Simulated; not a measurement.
**Simulated STM of Pt(331)**

Wanted: filled- and empty-state images of Pt(331).

Program: an electronic-structure code. Level of theory: plane-wave DFT, r2SCAN, built-in PAW, in the first sound run; inputs show where later runs differ. Results are calculated unless marked as measured.

Most raw output is cut from this account.

## (1) Set-up

The cell holds 11 atoms: 11 Pt. Cell: a = 2.772 Å, b = 6.198 Å, c = 25.993 Å, α = 90.0°, β = 90.0°, γ = 102.9°. Vacuum lies along c.

As a file:

```cif
data_structure
_symmetry_space_group_name_H-M 'P 1'
_symmetry_Int_Tables_number 1
_cell_length_a 2.7719
_cell_length_b 6.1981
_cell_length_c 25.9931
_cell_angle_alpha 90.000
_cell_angle_beta 90.000
_cell_angle_gamma 102.921
_cell_volume 435.26
loop_
_atom_site_label
_atom_site_type_symbol
_atom_site_fract_x
_atom_site_fract_y
_atom_site_fract_z
_atom_site_occupancy
Pt1 Pt 0.05263 0.10526 0.32701 1
Pt2 Pt 0.73684 0.47368 0.36161 1
Pt3 Pt 0.42105 0.84211 0.39621 1
Pt4 Pt 0.10526 0.21053 0.43080 1
Pt5 Pt 0.78947 0.57895 0.46540 1
Pt6 Pt 0.47368 0.94737 0.50000 1
Pt7 Pt 0.15789 0.31579 0.53460 1
Pt8 Pt 0.84211 0.68421 0.56920 1
Pt9 Pt 0.52632 0.05263 0.60379 1
Pt10 Pt 0.21053 0.42105 0.63839 1
Pt11 Pt 0.89474 0.78947 0.67299 1
```

## (2) Relaxing the slab

The structure is relaxed first, because levels and dipoles at a surface follow the positions of the outer atoms.

input.yaml reads:

```yaml
crystal:
  lattice:
    - [2.77185858, 0.0, 0.0]
    - [-1.38592929, 6.04112572, 0.0]
    - [0.0, 0.0, 25.9930967677]
  atoms:
    - { symbol: Pt, position: [0.05263158, 0.10526316, 0.327009901] }
    - { symbol: Pt, position: [0.73684211, 0.47368421, 0.3616079208] }
    - { symbol: Pt, position: [0.42105263, 0.84210526, 0.3962059406] }
    - { symbol: Pt, position: [0.10526316, 0.21052632, 0.4308039604] }
    - { symbol: Pt, position: [0.78947368, 0.57894737, 0.4654019802] }
    - { symbol: Pt, position: [0.47368421, 0.94736842, 0.5] }
    - { symbol: Pt, position: [0.15789474, 0.31578947, 0.5345980198] }
    - { symbol: Pt, position: [0.84210526, 0.68421053, 0.5691960396] }
    - { symbol: Pt, position: [0.52631579, 0.05263158, 0.6037940594] }
    - { symbol: Pt, position: [0.21052632, 0.42105263, 0.6383920792] }
    - { symbol: Pt, position: [0.89473684, 0.78947368, 0.672990099] }
kpoints:
  mp_grid: { grid: [10, 5, 1] }
hamiltonian:
  xc: r2scan
scf:
  occupations: { method: fermi_dirac, width: 0.1 }
  convergence: { dr2_threshold: 1.0e-08 }
efield:
  axis: 3
  dipole_correction: true
  ramp_position: 0.97
  ramp_width: 0.06
relax:
  f_tol: 0.015
  max_steps: 90
  constraints: [{ sites: [0, 1, 2] }]
output:
  write_potential: true
  write_density: true
  volumetric_format: npy
```

Started as:

```bash
dft run input.yaml --threads 4 --pin off --max-ram 12288MiB --backend cpu --events-out ev --progress --plain --runs-dir out
```

The job ended after 8.9 min (4 threads of Arm Neoverse V1, shared host; peak memory 3.2 GiB; 35 min of CPU time).

Relaxation path:

```tsv
step	energy less that of the first step (eV)	largest force component (eV/Å)
1	0.0000	1.0951
2	-0.2180	0.4492
3	-0.2369	0.0975
4	-0.2383	0.0126
```

The atoms that moved most (Å):

```tsv
atom	dx	dy	dz	length
Pt9	-0.001	0.089	0.222	0.239
Pt10	0.000	-0.014	0.134	0.135
Pt11	0.000	-0.087	-0.077	0.116
Pt7	0.000	0.010	0.085	0.086
Pt6	-0.001	0.056	0.058	0.081
Pt8	-0.001	0.063	-0.005	0.063
Pt5	-0.001	0.031	0.047	0.057
Pt4	0.001	-0.008	0.050	0.051
```

The relaxed structure:

```cif
data_structure
_symmetry_space_group_name_H-M 'P 1'
_symmetry_Int_Tables_number 1
_cell_length_a 2.7719
_cell_length_b 6.1981
_cell_length_c 25.9931
_cell_angle_alpha 90.000
_cell_angle_beta 90.000
_cell_angle_gamma 102.921
_cell_volume 435.26
loop_
_atom_site_label
_atom_site_type_symbol
_atom_site_fract_x
_atom_site_fract_y
_atom_site_fract_z
_atom_site_occupancy
Pt1 Pt 0.05263 0.10526 0.32701 1
Pt2 Pt 0.73684 0.47368 0.36161 1
Pt3 Pt 0.42105 0.84211 0.39621 1
Pt4 Pt 0.10480 0.20915 0.43275 1
Pt5 Pt 0.79182 0.58411 0.46722 1
Pt6 Pt 0.47807 0.95659 0.50225 1
Pt7 Pt 0.15886 0.31741 0.53789 1
Pt8 Pt 0.84708 0.69463 0.56899 1
Pt9 Pt 0.53328 0.06744 0.61233 1
Pt10 Pt 0.20919 0.41872 0.64355 1
Pt11 Pt 0.88756 0.77514 0.67003 1
```

This step gave:

```yaml
energy_at_zero_smearing: -137900.5350 eV
work_function_upper_face: 5.374 eV
work_function_lower_face: 5.417 eV
dipole_along_the_normal: 0.003956 e·Å
step_between_the_vacuum_levels: -0.04275 eV
```

The relaxation took 4 steps and lowered the energy by 0.24 eV; the largest force on the free atoms ends at 0.013 eV/Å.

The work function of the upper face is 5.37 eV.

## (3) Images and spectra

This step: plane-wave DFT, r2SCAN, built-in PAW; Tersoff-Hamann images.

In the Tersoff-Hamann model the current follows the density of the states between the Fermi level and the bias, at the tip's place. That density is a faint tail, so the mesh is dense, empty bands are added and converged tightly, and narrow windows give the spectrum.

input.yaml reads:

```yaml
crystal:
  lattice:
    - [2.77185858, 0.0, 0.0]
    - [-1.38592929, 6.04112572, 0.0]
    - [0.0, 0.0, 25.9930967677]
  atoms:
    - { symbol: Pt, position: [0.05263158, 0.10526316, 0.327009901] }
    - { symbol: Pt, position: [0.736842105, 0.47368421, 0.3616079208] }
    - { symbol: Pt, position: [0.42105263, 0.84210526, 0.3962059406] }
    - { symbol: Pt, position: [0.1048027492, 0.2091509867, 0.4327463446] }
    - { symbol: Pt, position: [0.7918187912, 0.5841126763, 0.4672230469] }
    - { symbol: Pt, position: [0.4780651663, 0.9565880887, 0.5022502173] }
    - { symbol: Pt, position: [0.1588608588, 0.3174070655, 0.5378859132] }
    - { symbol: Pt, position: [0.8470784971, 0.6946304065, 0.5689854681] }
    - { symbol: Pt, position: [0.5332845149, 0.0674355497, 0.6123349787] }
    - { symbol: Pt, position: [0.209192599, 0.4187182311, 0.643553333] }
    - { symbol: Pt, position: [0.887557602, 0.7751404332, 0.6700322383] }
kpoints:
  mp_grid: { grid: [22, 10, 1] }
hamiltonian:
  xc: r2scan
scf:
  occupations: { method: fermi_dirac, width: 0.05 }
  convergence: { dr2_threshold: 1.0e-09 }
  n_extra_bands: 23
efield:
  axis: 3
  dipole_correction: true
  ramp_position: 0.97
  ramp_width: 0.06
output:
  band_densities:
    - { e_range: [-0.3, 0] }
    - { e_range: [-1.0, 0] }
    - { e_range: [-2.0, 0] }
    - { e_range: [0, 0.3] }
    - { e_range: [0, 1.0] }
    - { e_range: [0, 2.0] }
    - { e_range: [-2.0, -1.8] }
    - { e_range: [-1.8, -1.6] }
    - { e_range: [-1.6, -1.4] }
    - { e_range: [-1.4, -1.2] }
    - { e_range: [-1.2, -1.0] }
    - { e_range: [-1.0, -0.8] }
    - { e_range: [-0.8, -0.6] }
    - { e_range: [-0.6, -0.4] }
    - { e_range: [-0.4, -0.2] }
    - { e_range: [-0.2, 0.0] }
    - { e_range: [0.0, 0.2] }
    - { e_range: [0.2, 0.4] }
    - { e_range: [0.4, 0.6] }
    - { e_range: [0.6, 0.8] }
    - { e_range: [0.8, 1.0] }
    - { e_range: [1.0, 1.2] }
    - { e_range: [1.2, 1.4] }
    - { e_range: [1.4, 1.6] }
    - { e_range: [1.6, 1.8] }
    - { e_range: [1.8, 2.0] }
  band_residual_tolerance: 0.0001
  dos: { projected: true, e_range: [-5, 4] }
  write_potential: true
  write_density: true
  volumetric_format: npy
```

Wall time 13 min (4 threads); peak memory 7.6 GiB.

Numbers from this step:

```yaml
energy_at_zero_smearing: -137900.5197 eV
work_function_upper_face: 5.366 eV
work_function_lower_face: 5.416 eV
dipole_along_the_normal: 0.004614 e·Å
decay_constant_at_minus_0p3_v: 1.303 Å⁻¹
decay_constant_at_minus_1_v: 1.336 Å⁻¹
decay_constant_at_minus_2_v: 1.374 Å⁻¹
decay_constant_at_plus_0p3_v: 1.237 Å⁻¹
decay_constant_at_plus_1_v: 1.210 Å⁻¹
decay_constant_at_plus_2_v: 1.108 Å⁻¹
step_between_the_vacuum_levels: -0.04986 eV
```

Tip height over the top atom over a1 and a2. Constant current at the density 2.062e-05 e/Å^3, sample bias +0.3 V.

Ten even steps from '0' (3.04 Å) to '9' (3.76 Å):
```
777777777766667777777777
888888887777777888888888
999998888888888889999999
999999998888899999999999
999999999999999999999999
999999999999999999999999
999999888888999999999999
988888888888888899999999
888877777777888888888888
777776666677777777777777
666665555666666666666666
555444444455555555555555
333333333333344444444443
222222222222222222222222
111111111111111111111111
111111111111000000000111
000000000000000000000000
000000000000000000000000
000000000000000000000000
111111111110000000111111
222222222222111122222222
444433333333333333333334
555555544444444444455555
666666666555555566666666
```
Columns: a1 from 0 to 0.958; rows upwards: a2 from 0 to 0.958.

Tip height over the top atom over a1 and a2. Constant current at the density 1.661e-04 e/Å^3, sample bias +2 V.

Values in Å, 12 rows by 16 columns, each cell a mean:
```
3.61 3.61 3.61 3.60 3.59 3.59 3.58 3.58 3.58 3.59 3.59 3.60 3.60 3.61 3.61 3.61
3.71 3.71 3.70 3.70 3.69 3.69 3.68 3.68 3.69 3.69 3.70 3.70 3.71 3.71 3.71 3.71
3.75 3.74 3.74 3.73 3.72 3.72 3.72 3.72 3.72 3.73 3.74 3.74 3.75 3.75 3.75 3.75
3.72 3.71 3.70 3.70 3.70 3.69 3.69 3.70 3.70 3.71 3.71 3.72 3.72 3.72 3.72 3.72
3.62 3.62 3.61 3.61 3.61 3.61 3.61 3.61 3.62 3.62 3.63 3.63 3.63 3.63 3.63 3.63
3.48 3.48 3.47 3.47 3.47 3.47 3.47 3.48 3.48 3.49 3.49 3.49 3.49 3.49 3.49 3.49
3.31 3.31 3.31 3.31 3.31 3.31 3.31 3.31 3.31 3.32 3.32 3.32 3.32 3.32 3.32 3.31
3.15 3.15 3.16 3.16 3.16 3.15 3.15 3.15 3.15 3.15 3.15 3.15 3.15 3.15 3.15 3.15
3.06 3.06 3.07 3.06 3.06 3.06 3.05 3.05 3.05 3.04 3.04 3.04 3.05 3.05 3.05 3.06
3.10 3.10 3.10 3.09 3.09 3.08 3.08 3.07 3.07 3.07 3.07 3.07 3.07 3.08 3.09 3.09
3.25 3.26 3.25 3.25 3.24 3.24 3.23 3.23 3.22 3.22 3.22 3.23 3.24 3.24 3.25 3.25
3.45 3.45 3.45 3.44 3.44 3.43 3.42 3.42 3.42 3.42 3.43 3.43 3.44 3.44 3.45 3.45
```
Columns: a1 from 0 to 0.958; rows upwards: a2 from 0 to 0.958.

Tip height over the top atom over a1 and a2. Constant current at the density 3.195e-05 e/Å^3, sample bias -1 V.

Ten even steps from '0' (3.00 Å) to '9' (3.75 Å):
```
777777777777777777777777
888888888888888888888888
999998888888888889999999
999999999999999999999999
999999999999999999999999
999999999999999999999999
999999999999999999999999
999888888888889999999999
888888888888888888888888
777777777777777777787777
666666666666666667777666
555555555555555555555555
444444444444444444444444
333333333333333333333333
222222222222222222222222
111111111111111111111111
111111111000000000000001
000000000000000000000000
001100000000000000000000
111111111100000000011111
222222222222111122222222
444443333333333333333344
555555555444444445555555
666666666666666666666666
```
Columns: a1 from 0 to 0.958; rows upwards: a2 from 0 to 0.958.

Tip height over the top atom over a1 and a2. Constant current at the density 5.088e-05 e/Å^3, sample bias -2 V.

Ten even steps from '_' (3.02 Å) to '@' (3.73 Å):
```
####################********####################
%%%%%%%%%%%%%%%%%%##########%%%%%%%%%%%%%%%%%%%%
@@@@@@@@%%%%%%%%%%%%%%%%%%%%%%%%%%%%@@@@@@@@@@@@
@@@@@@@@@@@@@@@@@@@@@@@@@@@@@@@@@@@@@@@@@@@@@@@@
@@@@@@@@@@@@@@@@@@@@@@@@@@@@@@@@@@@@@@@@@@@@@@@@
@@@@@@@@@@@@@@@@@@@@@@@@@@@@@@@@@@@@@@@@@@@@@@@@
@@@@@@@@@@@@@@@@@@@@@@@@@@@@@@@@@@@@@@@@@@@@@@@@
@@@@@@@@@@@@@@@@@@@@@@@@@@@@@@@@@@@@@@@@@@@@@@@@
%%%%%%%%%%%%%%%%%%%%%%%%%%%%%%%%%%%%%%%%%%%%%%%%
%%%%######################%%%%%%%%%%%%%%%%%%%%%%
########************############################
************++**********************************
++++++++++++++++++++++++++++++++++++++++++++++++
--================------------------------------
::::------------::::::::::::::::::::::::::::::::
::::::::::::::::::..............................
......................____________________......
________________________________________________
________________________________________________
..............______________________________....
::::::::::::::............................::::::
------------------------::::::------------------
++++++++====================================++++
****************++++++++++++++++++**************
```
Columns: a1 from 0 to 0.958; rows upwards: a2 from 0 to 0.958.

Density over a1 and a2. Constant height 3.5 Å over the top atom, sample bias -0.3 V.

Ten even steps from '0' (0.32 × 1e-5 e/Å³) to '9' (2.96 × 1e-5 e/Å³):
```
555555444444444444555555
666666655555555566666666
887777776666667777778888
998888877777778888899999
999988888888888899999999
999988888888888999999999
988887777777788889999999
777776666666777778888888
666655555555666666666666
544444444444445555555555
333333333333333333333333
222222222222222222222222
111111111111111111111111
111111111111111111111111
000000000000000000000000
000000000000000000000000
000000000000000000000000
000000000000000000000000
000000000000000000000000
000000000000000000000000
111100000000000000000000
111111111111111111111111
222222222222222222222222
333333333333333333333333
```
Columns: a1 from 0 to 0.958; rows upwards: a2 from 0 to 0.958.

The local density of states 4 A over the top atom by energy, zero at the Fermi level; values in e/(Å³ eV):

```tsv
energy (eV)	mean over the cell	over Pt (atom 11)
-1.90	2.5e-6	4.1e-6
-1.70	2.6e-6	4.2e-6
-1.50	5.4e-6	8.4e-6
-1.30	5.2e-6	8.5e-6
-1.10	6.5e-6	1.2e-5
-0.90	7.0e-6	1.2e-5
-0.70	6.0e-6	1.1e-5
-0.50	7.7e-6	1.4e-5
-0.30	6.9e-6	1.3e-5
-0.10	1.4e-5	2.9e-5
0.10	2.0e-5	3.7e-5
0.30	1.8e-5	3.1e-5
0.50	1.4e-5	2.3e-5
0.70	1.6e-5	2.7e-5
0.90	1.2e-5	2.0e-5
1.10	1.4e-5	2.3e-5
1.30	2.4e-5	4.2e-5
1.50	5.4e-5	9.0e-5
1.70	6.0e-5	1.0e-4
1.90	4.2e-5	6.4e-5
```

States from -0.3 to 0 eV. The planar mean of the window's density by height over the top atom:

```tsv
height over the top atom (Å)	planar mean of the window's density (e/Å³)
1.50	0.00218
1.75	0.00118
2.00	6.3e-4
2.25	3.3e-4
2.50	1.8e-4
2.75	9.3e-5
3.00	4.9e-5
3.25	2.5e-5
3.50	1.3e-5
3.75	6.9e-6
4.00	3.6e-6
4.25	1.9e-6
4.50	9.8e-7
4.75	5.1e-7
5.00	2.7e-7
5.25	1.4e-7
5.50	7.3e-8
5.75	3.8e-8
6.00	2.0e-8
6.25	1.1e-8
6.50	5.6e-9
6.75	2.9e-9
7.00	1.5e-9
```

Projected DOS per atom over height of the atomic layer and energy from the Fermi level. Layers: Pt Pt Pt Pt Pt Pt Pt Pt Pt Pt Pt from below.

Ten even steps from '0' (0.13 states/eV) to '9' (2.41 states/eV), each cell a mean:
```
00000000000
00000000000
00000000000
00000000000
00000000000
00000000000
00000000000
00000000000
11112112222
76676766556
86655654666
97554445587
88434344477
86444445467
96445455456
65544334567
87555445557
98766564666
56667876667
45756666555
56755666655
24444445645
```
Columns: height of the atomic layer (Å) from 8.5 to 17.4 (not evenly spaced); rows upwards: energy from the Fermi level (eV) from -4.97 to 3.92.

Band density in the cb plane at fractional x = 0.105, with atoms of Pt within 0.2 Å of it.

Values in Å⁻³, 9 rows by 16 columns, each cell a mean:
```
0.00 0.02 0.02 0.01 0.01 0.00 0.03 0.01 0.00 0.01 0.01 0.03 0.01 0.00 0.00 0.00
0.00 0.00 0.00 0.03 0.04 0.00 0.01 0.01 0.04 0.01 0.05 0.07 0.01 0.00 0.00 0.00
0.00 0.00 0.00 0.01 0.02 0.02 0.01 0.01 0.07 0.01 0.02 0.05 0.01 0.00 0.00 0.00
0.00 0.00 0.01 0.01 0.00 0.04 0.02 0.00 0.02 0.01 0.01 0.01 0.00 0.00 0.00 0.00
0.00 0.00 0.01 0.02 0.00 0.01 0.01 0.03 0.01 0.03 0.10 0.03 0.00 0.00 0.00 0.00
0.00 0.00 0.00 0.01 0.03 0.02 0.02 0.15 0.08 0.04 0.13 0.05 0.00 0.00 0.00 0.00
0.00 0.03 0.04 0.01 0.15 0.15 0.03 0.17 0.07 0.01 0.04 0.01 0.00 0.00 0.00 0.00
0.01 0.12 0.19 0.02 0.15 0.13 0.01 0.03 0.01 0.00 0.00 0.00 0.00 0.00 0.00 0.00
0.01 0.10 0.15 0.01 0.02 0.02 0.01 0.00 0.00 0.01 0.00 0.00 0.00 0.00 0.00 0.00
```
Columns run along c (16.0 Å, from fractional 0.25 to 0.86 of the cell), rows up along b (6.2 Å). Atoms in or near the plane, at fractional coordinates: Pt at (0.33, 0.11), Pt at (0.43, 0.21), Pt at (0.54, 0.32).

Band density in the cb plane at fractional x = 0.105, with atoms of Pt within 0.2 Å of it.

Values in Å⁻³, 9 rows by 16 columns, each cell a mean:
```
0.01 0.07 0.07 0.04 0.04 0.01 0.07 0.03 0.02 0.02 0.05 0.11 0.02 0.00 0.00 0.00
0.00 0.01 0.01 0.10 0.11 0.01 0.03 0.03 0.13 0.03 0.20 0.26 0.04 0.00 0.00 0.00
0.00 0.00 0.01 0.04 0.05 0.06 0.04 0.05 0.23 0.05 0.10 0.15 0.03 0.00 0.00 0.00
0.00 0.01 0.04 0.04 0.01 0.10 0.06 0.02 0.08 0.03 0.05 0.03 0.01 0.00 0.00 0.00
0.00 0.01 0.05 0.06 0.01 0.03 0.02 0.08 0.03 0.15 0.39 0.09 0.01 0.00 0.00 0.00
0.00 0.01 0.02 0.02 0.08 0.07 0.05 0.39 0.18 0.16 0.51 0.18 0.01 0.00 0.00 0.00
0.01 0.12 0.16 0.02 0.37 0.35 0.07 0.43 0.18 0.03 0.14 0.06 0.00 0.00 0.00 0.00
0.03 0.45 0.66 0.06 0.37 0.33 0.02 0.09 0.03 0.01 0.01 0.01 0.00 0.00 0.00 0.00
0.02 0.36 0.52 0.04 0.07 0.06 0.02 0.01 0.01 0.04 0.02 0.02 0.01 0.00 0.00 0.00
```
Columns run along c (16.0 Å, from fractional 0.25 to 0.86 of the cell), rows up along b (6.2 Å). Atoms in or near the plane, at fractional coordinates: Pt at (0.33, 0.11), Pt at (0.43, 0.21), Pt at (0.54, 0.32).

Band density in the cb plane at fractional x = 0.105, with atoms of Pt within 0.2 Å of it.

Ten steps, logarithmic in the rise over the least value, from '0' (0.0 Å⁻³) to '9' (1.4 Å⁻³), each cell a mean:
```
01345665323332123454321223322345431000000000
00123433345543113454323332224667642100000000
00012222356653113343335553136788753100000000
00001112456653223322356764236888753100000000
00001122345543344422367775225777642100000000
00001223333333556532357764213455432100000000
00001244443223566542235543233333321000000000
00012345554213455432223222466554321000000000
00012345554212333324553213688875321000000000
00011234443223222236776424799986421000000000
00112222222356532257888634788986420000000000
01234443112588763368998632578875310000000000
01356776423789875357898531245553210000000000
12468998633789874235776421223332100000000000
12579999743688864113454222222111100000000000
12579999732467652222221123332111110000000000
12468898521234322333210123432222211000000000
```
Columns run along c (16.0 Å, from fractional 0.25 to 0.86 of the cell), rows up along b (6.2 Å). Atoms in or near the plane, at fractional coordinates: Pt at (0.33, 0.11), Pt at (0.43, 0.21), Pt at (0.54, 0.32).

By hand: a state at energy E under a flat barrier decays with κ = 0.512 √(barrier in eV) Å⁻¹. For the window at +0.3 V the mean barrier is 5.37 − (+0.15) = 5.22 eV, so κ = 1.17 Å⁻¹ for states at the zone centre; the fit gives 1.24 Å⁻¹. It is larger, as for states with momentum along the surface, which decay faster.

Over the biases and setpoints the corrugation runs from 0.65 to 0.91 Å.

(Continued in part 2 of 2.)

[Logs are printed without paths, hosts, clocks, repeated set-up lines and the standing remarks that a program may print on its own settings, such as how far it seeks lower states.]

[Hosts, paths, dates, database ids (printed as entryN), source tags and the programs' standing remarks are cut or masked in the printed files.]
